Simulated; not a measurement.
Computed results, one entry a study.

## Phonon-limited resistivity of Pt-Ag-Pt stack of (111) layers

The cell holds 3 atoms: 2 Pt and 1 Ag. Cell: a = 2.663 Å, b = 2.663 Å, c = 33.245 Å, α = 90.0°, β = 90.0°, γ = 120.0°. Vacuum lies along c.

```xyz
3
Lattice="2.6634 0.0000 0.0000 -1.3317 2.3066 0.0000 0.0000 0.0000 33.2455" Properties=species:S:1:pos:R:3
Pt    0.0000    0.0000    5.4802
Ag    0.0000    1.5377    7.8614
Pt    1.3317    0.7689   10.2425
```

| Property | Result |
| --- | --- |
| method | DFT LDA, scalar-relativistic, plane waves, PAW |
| program | unnamed code |
| settings of one run | cutoff 420 eV, 18×18×1 k-mesh, Methfessel-Paxton occupations, smearing width 0.2 eV, 24×24×1 scattering mesh, 6×6×1 q-mesh |
| cost | 7 runs, 44 min in all on 4 threads of Arm Neoverse V2, shared host (the runs of this entry) |
| notes | Values taken over the cell’s volume include its vacuum. The program’s warnings: symmetry narrowed by fft grid. No spin–orbit coupling, which matters for Pt. The structure is a hand-built model. In the run quoted no mode is imaginary at the wavevectors of the 6×6×1 mesh; another run of the session found or stopped at an imaginary mode. A coarser run stopped at an imaginary mode, so the soft modes hang on the meshes. Only scattering by harmonic phonons counts; impurities, grain boundaries and thermal expansion are left out. The structure was built by hand as an ordered model, and its stability against other phases was not tested. |
| run | LDA, q 6×6×1, k 18×18×1, scattering 24×24×1 |
| coupling constant λ | 0.301 |
| log mean phonon energy ħω_log | 10.9 meV |
| states at the Fermi level | 1.01 states/eV/spin/cell |
| sheet resistance at 300 K | 70.0 Ω per square |
| change between its two finest scattering meshes | λ 24 %, resistivity at 300 K 4 % |
| time of that run | 38 min |

On the last rung that gave a resistivity at the base settings (q 6×6×1, k 18×18×1, scattering 24×24×1), Pt-Ag-Pt stack of (111) layers has λ = 0.30 and a phonon-limited sheet resistance of 70.0 Ω per square at 300 K. Twice the integral of α²F/ω over this curve gives λ = 0.30, half of it from below 10.7 meV.

[Logs are printed without paths, hosts, clocks, repeated set-up lines and the standing remarks that a program may print on its own settings, such as how far it seeks lower states.]

[Hosts, paths, dates, database ids (printed as entryN), source tags and the programs' standing remarks are cut or masked in the printed files.]
